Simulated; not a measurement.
Two G0W0 runs on AlGaAs2 (zincblende [001] superlattice).

The cell holds 24 atoms: 6 Ga, 12 As and 6 Al. Its edges and angles: a = 4.012 Å, b = 4.012 Å, c = 33.928 Å, α = 90.0°, β = 90.0°, γ = 90.0°. It derives from GaAs. Regions: GaAs, 12 atoms (6 Ga and 6 As); AlAs, 12 atoms (6 Al and 6 As). The structure's axis is c.

```xyz
24
Lattice="4.0116 0.0000 0.0000 0.0000 4.0116 0.0000 0.0000 0.0000 33.9277" Properties=species:S:1:pos:R:3 pbc="T T T"
Ga    0.0000    0.0000    0.7184
As    2.0058    0.0000    2.1279
Ga    2.0058    2.0058    3.5368
As    0.0000    2.0058    4.9462
Ga    0.0000    0.0000    6.3558
As    2.0058    0.0000    7.7653
Ga    2.0058    2.0058    9.1749
As    0.0000    2.0058   10.5844
Ga    0.0000    0.0000   11.9938
As    2.0058    0.0000   13.4028
Ga    2.0058    2.0058   14.8123
As    0.0000    2.0058   16.2267
Al    0.0000    0.0000   17.6399
As    2.0058    0.0000   19.0575
Al    2.0058    2.0058   20.4754
As    0.0000    2.0058   21.8935
Al    0.0000    0.0000   23.3113
As    2.0058    0.0000   24.7292
Al    2.0058    2.0058   26.1471
As    0.0000    2.0058   27.5649
Al    0.0000    0.0000   28.9830
As    2.0058    0.0000   30.4009
Al    2.0058    2.0058   31.8185
As    0.0000    2.0058   33.2316
```

The structure was relaxed with PBEsol. The runs that relaxed it are not among those shown. PAW set soft_2, made with PBE.

The first (start PBEsol, 4×4×1 mesh, 1629 empty bands, screening to 120 eV; 1 × NVIDIA H100 80GB HBM3 (shared by 6 runs) with 3 threads of AMD EPYC 7R13 (Zen 3), shared host) gave, on its mesh: starting gap 0.93 eV, G0W0 gap 1.66 eV, RPA ε∞ (mean) 17.19, 2.9 min.

The second gave: starting gap 0.93 eV, G0W0 gap 1.40 eV, RPA ε∞ (mean) 17.58, 41 s.

What was changed in the input? Choose among start, files, mesh, bands and cutoff, frequency model or another key.

Changed: empty bands from 1629 to 412 and screening cutoff (eV) from 120.0 to 48. The starting gap stayed, which rules out the functional and points to the GW step. Other changes could give like numbers; this is the one that was made.

Limits: not at the basis limit; no spin-orbit coupling; coarse k mesh.

[Paths, hosts, dates, memory and timing lines, banners, echoed tables and standing remarks are left out of the program output.]

[Logs are printed without paths, hosts, clocks, repeated set-up lines and the standing remarks that a program may print on its own settings, such as how far it seeks lower states.]

[Runs of the session that timed out or met a known fault of the program may be left out.]

[Cells called generated may have been cut or substituted from an entry of the Crystallography Open Database or the Materials Project.]

[Hosts, paths, dates, database ids (printed as entryN), source tags and the programs' standing remarks are cut or masked in the printed files.]
